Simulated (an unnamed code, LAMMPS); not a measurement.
# Liquid K(F,Br) at 1400 K (108 atoms): cheaper and dearer calculations compared, part 2 of 2

Aim: see how far forces, energy, pressure and gap of liquid K(F,Br) at 1400 K (108 atoms) move when the settings change, and what each change costs. A setting counts as converged where the r.m.s. difference of forces stays under 1 % of the r.m.s. force.

unnamed code; Kohn-Sham DFT, PBE, PAW (set soft_2), plane waves.

The cell: 54 K, 38 F and 16 Br. The network of bonds at the start is that of the classical potential that made the cell. The ion parameters were fitted for water, not for melts. The Brillouin zone is sampled at Γ only, in a cell whose shortest periodic width is 16 Å.

So far. Step 10 (A changed input): The fault in the input: a smearing of electronvolts (scf.occupations.width = 2.0). The fix is to set scf.occupations.width back to 0.121. Step 11 (Changed: basis.xc_grid = 2): Forces differ from the reference by 0 meV/Å r.m.s., 1.0e-4 % of their size. The change had no effect here: energy, forces and cycles are those of the reference.

### Step 12. What each setting buys

Differences are against the plane-wave reference (Kohn-Sham DFT, PBE, PAW (set soft_2), plane waves), whose r.m.s. force component is 0.300 eV/Å. Energies are set beside the reference only for runs with its functional, potentials and electron count. The program adds a Pulay correction for the finite basis to its stress, so pressure follows the cutoff otherwise than in a code without one. Times are for 8 threads of Intel Xeon Platinum 8259CL at 2.50GHz (Skylake/Cascade Lake), shared host. The reference's time includes ELF and grids, which some other runs skip.

| run | Δ force, r.m.s. (meV/Å) | share of r.m.s. force (%) | Δ energy (meV/atom) | Δ pressure (GPa) | Δ gap (eV) | cycles | time | host memory (GiB) |
| --- | --- | --- | --- | --- | --- | --- | --- | --- |
| reference | - | - | - | - | - | 10 | 41 s | 5.4 |
| functional revPBE | 38.7 | 12.9 | - | 0.831 | 0.136 | 10 | 38 s | 5.4 |
| spin polarised § | 0.006 | 0.002 | 0 | 0 | 1.0e-4 | 16 | 70 s | 8.8 |
| functional BLYP | 20.2 | 6.72 | - | 0.394 | 0.103 | 10 | 37 s | 5.4 |
| cutoff 200 eV | 56.9 | 18.9 | 4302 | 0.0235 | 0.141 | 11 | 17 s | 2.2 |
| dispersion D3(BJ)+ATM | 4.91 | 1.64 | - | -0.472 | 0 | 10 | 37 s | 5.4 |
| support functions low | 0.597 | 0.199 | -2.67 | 6.0e-4 | -0.0023 | 19 | 3.2 min | 7.9 |
| basis.xc_grid = 2 | 0 | 1.0e-4 | 0 | 0 | 0 | 10 | 36 s | 5.4 |

§ No starting moments were typed, so this run doesn't test for magnetism.

### Step 13. What the reference run shows

The comparisons rest on this run, so its electronic structure is set out here.

Length of the force by element:

| element | coordination | atoms | mean length of the force (eV/Å) | spread | least | most |
| --- | --- | --- | --- | --- | --- | --- |
| Br | all | 16 | 0.422 | 0.191 | 0.156 | 0.807 |
| F | all | 38 | 0.494 | 0.203 | 0.174 | 1.05 |
| K | all | 54 | 0.476 | 0.226 | 0.0519 | 1.12 |

Löwdin charges by element (they lack the spilled electrons, 0.039 e an atom on average):

```csv
element,coordination,atoms,mean charge (e),spread,least,most
Br,all,16,-0.678,0.0121,-0.700,-0.656
F,all,38,-0.792,0.0036,-0.803,-0.784
K,all,54,0.837,0.0266,0.772,0.880
```

States in the cell by windows of 1 eV, zero at the Fermi level; the larger projections on atomic orbitals stand beside the total:

```csv
from (eV),to (eV),total,F p,Br p,K s
-10,-5,0.0,0.0,0.0,0.0
-5,-4,7.9,7.5,0.1,0.2
-4,-3,129.2,102.3,21.8,2.8
-3,-2,153.7,95.1,53.8,2.3
-2,-1,33.2,16.0,16.3,0.5
-1,1,0.0,0.0,0.0,0.0
1,2,6.0,0.1,0.2,4.9
2,3,23.1,0.5,0.7,17.6
3,4,41.5,0.8,0.8,23.6
4,5,84.2,0.9,0.6,23.4
```

The curve was stored every 0.100 eV, coarse against its broadening of 0.08 eV, so these counts are rough.

Between -26 and -10 eV lie 432 more states.

The stored curve holds about 756 of the 864 electrons; the rest, give or take the few that broadening carries across the Fermi level, lie in deeper levels below its range.

The levels nearest the highest filled one (over half full), pooled over k-points and spins:

```csv
level less the highest filled one (eV),occupation
-0.268,2
-0.259,2
-0.256,2
-0.156,2
-0.113,2
0,2
2.40,0
2.98,0
3.11,0
3.38,0
3.38,0
3.49,0
```

ELF in the ac plane at fractional y = 0.335, with atoms of K and F and Br within 0.2 Å of it. It is the smooth field of the valence electrons, not physical close to the nuclei.

Ten even steps from '0' (0.00) to '9' (0.87), each cell a mean:
```
66410000000000000169999950014677630147751036
89851000000000000014565300002355310279972169
88752000000000000000000000000000000136640268
55320000135666542100000000000000233200000024
00000002578999986410000000000015888840145420
10000014689999997410001121000037988841699995
20000013578999984101100111000014677611799996
00000012356777620489973000000000011100367752
00000000011222003898898200002565410000000000
00000000000000002799996100038999960034431000
00000001478752000245420132128988960488886310
00000004899997200000013688622688611688897410
00000002689985100000024788841000001467764210
00000000023320001100001244310122100012221000
00000111000000023310000000014788630000000000
00000111110000022210001100038978861000000000
00000000000000011100001100026888740000011100
00222000000000000000000000001122100135676530
04787400000000000000000000013554101689999861
05998510011000000000011000059999712897227982
02565100110000000000001000059999711798448983
00000000000000000000000000014675201589999862
00000000000000000036887510000000000124444310
10000000000000000279989960002455420000000000
```
Columns run along a (15.8 Å), rows up along c (15.8 Å). Atoms in or near the plane, at fractional coordinates: K at (0.45, 0.63), K at (0.69, 0.57), K at (0.48, 0.00), F at (0.76, 0.77), F at (0.86, 0.52), F at (0.69, 0.35), Br at (0.88, 0.16).

Valence density in the ac plane at fractional y = 0.335, with atoms of K and F and Br within 0.2 Å of it. It is the smooth field of the valence electrons, not physical close to the nuclei.

Ten steps, logarithmic in the rise over the least value, from '0' (0.00 × 1e0 e/Å³) to '9' (9.66 × 1e0 e/Å³), each cell a mean:
```
33100000000000000025776420001233210123321012
87420000000000000001232100000122100134532136
76410000000000000000000000000000000123321136
22100000000111100000000000000000111100000011
00000000012333321000000000000012577421123210
00000000013455431000000000000013799632467642
00000000012344321001100000000001354312467652
00000000001122111245542000000000000000123320
00000000000000002478864100001233200000000000
00000000000000001367653100014677531011110000
00000000133321000012211111124787641257742000
00000001356652000000001345322455311379963100
00000001246542000000001356421000000135531000
00000000012110000000000122210111000000000000
00000000000000000000000000012565310000000000
00000000000000000000000000014899620000000000
00000000000000000000000000012576410000000000
00010000000000000000000000000111000001111000
02343210000000000000000000002332100124443210
12454310000000000000000000125676311245445421
01232100000000000000000000135776411245445421
00000000000000000000000000012343100123443210
00000000000000000013454210000000000001110000
00000000000000000036787520000122100000000000
```
Columns run along a (15.8 Å), rows up along c (15.8 Å). Atoms in or near the plane, at fractional coordinates: K at (0.45, 0.63), K at (0.69, 0.57), K at (0.48, 0.00), F at (0.76, 0.77), F at (0.86, 0.52), F at (0.69, 0.35), Br at (0.88, 0.16).

Mean Löwdin charges: Br -0.68, F -0.79, K +0.84 e (they miss 0.49 % of the electrons, so they add up to more than the cell's charge).

### Step 14. Distances and neighbours

Bonds and neighbours are counted at the geometry of the runs.

Density 1.74 g/cm³, 36.31 Å³ an atom.

Pair distribution functions g(r), in bins of 0.2 Å:

```csv
r (Å),total,K-K,K-F,K-Br,F-F,F-Br,Br-Br
2.30,0.05,0.00,0.14,0.00,0.00,0.00,0.00
2.50,1.34,0.00,3.82,0.00,0.00,0.00,0.00
2.70,1.87,0.00,5.30,0.00,0.00,0.00,0.00
2.90,1.21,0.12,3.00,0.84,0.00,0.00,0.00
3.10,1.22,0.33,1.83,2.96,0.45,0.00,0.00
3.30,1.03,0.48,1.54,2.34,0.19,0.00,0.00
3.50,1.13,0.96,0.68,2.50,2.12,0.21,0.00
3.70,0.96,1.17,0.39,1.84,1.09,0.95,0.91
3.90,1.32,2.04,0.60,0.83,2.29,1.86,0.00
4.10,1.05,1.46,0.36,0.75,1.79,2.12,0.00
4.30,1.10,1.85,0.21,0.68,2.00,1.65,1.96
4.50,0.93,1.07,0.37,0.71,1.71,1.78,1.21
4.70,0.87,1.61,0.48,0.57,1.09,0.70,0.00
4.90,0.83,0.76,0.50,1.06,1.54,0.77,1.52
5.10,1.05,1.24,0.85,0.70,1.23,1.39,1.84
5.30,0.85,0.84,0.67,0.33,1.07,1.54,2.63
5.50,1.03,1.34,1.15,0.65,0.86,0.67,0.79
5.70,1.02,0.75,1.52,0.55,0.86,1.03,0.37
5.90,1.03,0.89,1.23,1.09,0.80,0.89,1.06
6.10,0.93,0.60,1.33,1.12,0.41,0.55,1.62
6.30,1.04,0.89,1.38,1.14,0.44,0.97,0.31
6.50,1.00,0.76,1.33,1.28,0.46,0.54,1.72
6.70,1.05,0.86,1.22,1.29,0.67,1.03,0.82
6.90,1.01,0.74,1.15,1.33,0.91,0.86,1.29
7.10,0.95,0.94,1.04,0.93,1.02,0.76,0.48
7.30,1.00,1.13,0.90,1.05,1.10,0.86,0.68
7.50,1.04,1.12,0.76,1.02,1.42,1.23,1.75
7.70,0.98,1.12,0.77,1.10,1.02,1.25,0.62
```

A closer look about K47, which bears the longest force: 13 atoms, nearest first, numbered in the order of the input, with positions taken from that point.

| atom | x | y | z | distance (Å) | Löwdin charge (e) | Fx | Fy | Fz (eV/Å) |
| --- | --- | --- | --- | --- | --- | --- | --- | --- |
| K47 | 0.00 | 0.00 | 0.00 | 0.00 | 0.86 | 0.39 | -0.78 | -0.70 |
| F89 | -0.94 | 1.92 | -1.40 | 2.55 | -0.79 | -0.34 | 0.35 | -0.05 |
| F65 | 0.39 | -1.39 | 2.17 | 2.61 | -0.79 | -0.95 | 0.20 | 0.01 |
| F88 | 1.66 | 1.64 | 1.38 | 2.71 | -0.79 | -0.55 | 0.15 | 0.05 |
| F85 | 1.76 | -2.07 | -0.88 | 2.85 | -0.79 | -0.15 | 0.43 | -0.12 |
| K49 | -0.89 | 1.88 | 2.11 | 2.96 | 0.85 | 0.29 | 0.01 | 0.74 |
| F64 | -2.42 | -2.03 | -0.37 | 3.18 | -0.79 | -0.23 | 0.27 | 0.16 |
| K43 | 2.69 | -1.00 | 1.48 | 3.23 | 0.84 | 0.09 | -0.39 | -0.47 |
| F80 | -2.93 | 1.24 | 0.79 | 3.28 | -0.79 | 0.00 | 0.22 | 0.56 |
| K24 | -0.51 | -3.63 | -0.11 | 3.66 | 0.87 | 0.94 | -0.07 | -0.34 |
| K32 | -3.44 | 0.38 | -1.52 | 3.78 | 0.83 | 0.66 | -0.52 | -0.25 |
| K14 | -2.72 | -1.42 | 2.31 | 3.84 | 0.84 | -0.16 | -0.03 | 0.05 |
| K28 | 1.00 | 3.63 | -1.37 | 4.01 | 0.85 | 0.15 | -0.05 | -0.19 |

### Step 15. Results

```json
{
 "free energy per atom": "-1466.8360 eV/atom",
 "pressure": "-1.38 GPa",
 "r.m.s. force component": "0.3005 eV/Å",
 "gap (highest filled to lowest empty level)": "2.402 eV",
 "wall time of the 9 DFT runs": "10 min"
}
```

What this shows: No finished run tests a higher cutoff or a denser k-mesh on its own, so convergence there is open. Of the numerical variants, support functions low (0.20 %) stays within 1 % of the reference; cutoff 200 eV (19 %) lies over 1 %. Basis.xc_grid = 2 had no effect here: forces stay within 0.002 meV/Å and the energy within 0.002 meV/atom. Among the changes of functional, dispersion, potentials or spin set against this reference that can be judged, functional revPBE moves the forces most, by 39 meV/Å r.m.s. (13 %). Left aside here: spin polarised (0.006 meV/Å). At 108 atoms the run with support functions low takes roughly 4.7 times the time of plane waves (whose run also made extra analyses, so the like-for-like ratio is larger), in 19 SCF cycles against 10. Differences between support functions and plane waves include what basis error the plane-wave run still has.

Between filled and empty levels lie 2.40 eV (at Γ alone); a semilocal functional tends to put such gaps too low. In a disordered cell it changes from sample to sample and from frame to frame.

What to keep in mind: In the spin-polarised runs the search for a state of lower energy was switched off. The force components of 0.30 eV/Å r.m.s. come partly from thermal motion and partly from the difference between the classical potential and DFT. The pressure of a single frame lacks the kinetic term.

[Logs are printed without paths, hosts, clocks, repeated set-up lines and the standing remarks that a program may print on its own settings, such as how far it seeks lower states.]

[Hosts, paths, dates, database ids (printed as entryN), source tags and the programs' standing remarks are cut or masked in the printed files.]
